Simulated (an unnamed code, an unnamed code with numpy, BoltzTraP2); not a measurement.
# CO2 (invented, CdI2 type): Seebeck coefficient, 600 K against p-type doping, fitted and tested on a withheld row

System: CO2 (invented, CdI2 type), 1 C and 2 O in the cell, space group P-3m1. Cell as run: a = 2.345, b = 2.345, c = 5.471 Å, angles 90.0, 90.0, 120.0°, 3 atoms. From the study “CO2 (invented, CdI2 type): band edges, effective masses and transport”.

Method: DFT PBEsol, scalar-relativistic, plane waves, PAW (unnamed code). Settings shared by all rows: cutoff 420 eV. Semilocal functionals usually give gaps that are too small, and light masses that are too light along with them. The structure was built on a prototype and is not known to exist; its stability against other structures was not tested.

Boltzmann transport in rigid bands with a constant relaxation time, without phonon drag. Mean of the diagonal.

The table, with one value held back:

```csv
p-type doping (cm⁻³),"Seebeck coefficient, 600 K (μV/K)"
1.000e17,1088.9
1.000e18,890.5
3.000e18,795.8
1.000e19,692.1
3.000e19,597.4
1.000e20,?
3.000e20,399.2
1.000e21,295.9
```

Fit the rows given and predict the Seebeck coefficient, 600 K at p-type doping = 1.000e20 cm⁻³.

**Law.** For a non-degenerate semiconductor the Seebeck coefficient moves by (k/e) ln 10 = 198 μV/K for each decade of carriers, a straight line in log10 n. Only rows with |S| over 200 μV/K (a picked bound, near the onset of degeneracy) and past any maximum of |S| are used. In symbols, S = c0 + c1 log10 n, with Seebeck coefficient, 600 K in μV/K.

**Fit.** Least squares on 7 rows: the means are 19.0616 for log10 n and 679.971 for the value; the sums about the means are Sxx = 11.656 and Sxy = -2311.19. So c1 = Sxy/Sxx = -198.283 and c0 = 679.971 − c1 × 19.0616 = 4459.55.

```
p-type doping (cm⁻³)  log10 n  computed      fit  computed − fit
            1.000e17       17    1088.9  1088.74            0.16
            1.000e18       18     890.5   890.46            0.04
            3.000e18   18.477     795.8   795.88           -0.08
            1.000e19       19     692.1   692.17           -0.07
            3.000e19   19.477     597.4   597.59           -0.19
            3.000e20   20.477     399.2   399.31           -0.11
            1.000e21       21     295.9   295.61            0.29
```

The slope is -198 μV/K a decade, 100 % of the non-degenerate 198.

**Prediction.** At p-type doping = 1.000e20 cm⁻³, log10 n = 20, so the law predicts 493.89 μV/K. The computed value is 493.7 μV/K, 0.19 below the prediction (under 0.1 % of it). The row lies between fitted rows, so this is an interpolation. The miss is about equal to the rms residual of the fit, 0.16.

Wall times in the study that this comes from, which may hold more runs than are used here (unnamed code, PBEsol, CO2, 3 atoms, cutoff 420 eV), all on 2 threads of Arm Neoverse V1, shared host:

| run | k-mesh | dense mesh | runs | wall time |
| --- | --- | --- | --- | --- |
| SCF | 9×9×4 | – | 1 | 0.54 s |
| cell relaxation | 9×9×4 | – | 1 | 8 s |
| cell relaxation | 12×12×6 | – | 2 | 32 to 40 s each |
| SCF | 12×12×6 | – | 1 | 2.3 s |
| SCF, dense-mesh levels and bands, from a saved state | 12×12×6 | 21×21×8 | 1 | 4.2 s |
| SCF and states at listed k-points, from a saved state | 12×12×6 | – | 3 | 1.7 to 2.4 s each |

[Launcher and loader lines and one remark on files are left out of these logs.]

[Logs are printed without paths, hosts, clocks, repeated set-up lines and the standing remarks that a program may print on its own settings, such as how far it seeks lower states.]

[Hosts, paths, dates, database ids (printed as entryN), source tags and the programs' standing remarks are cut or masked in the printed files.]
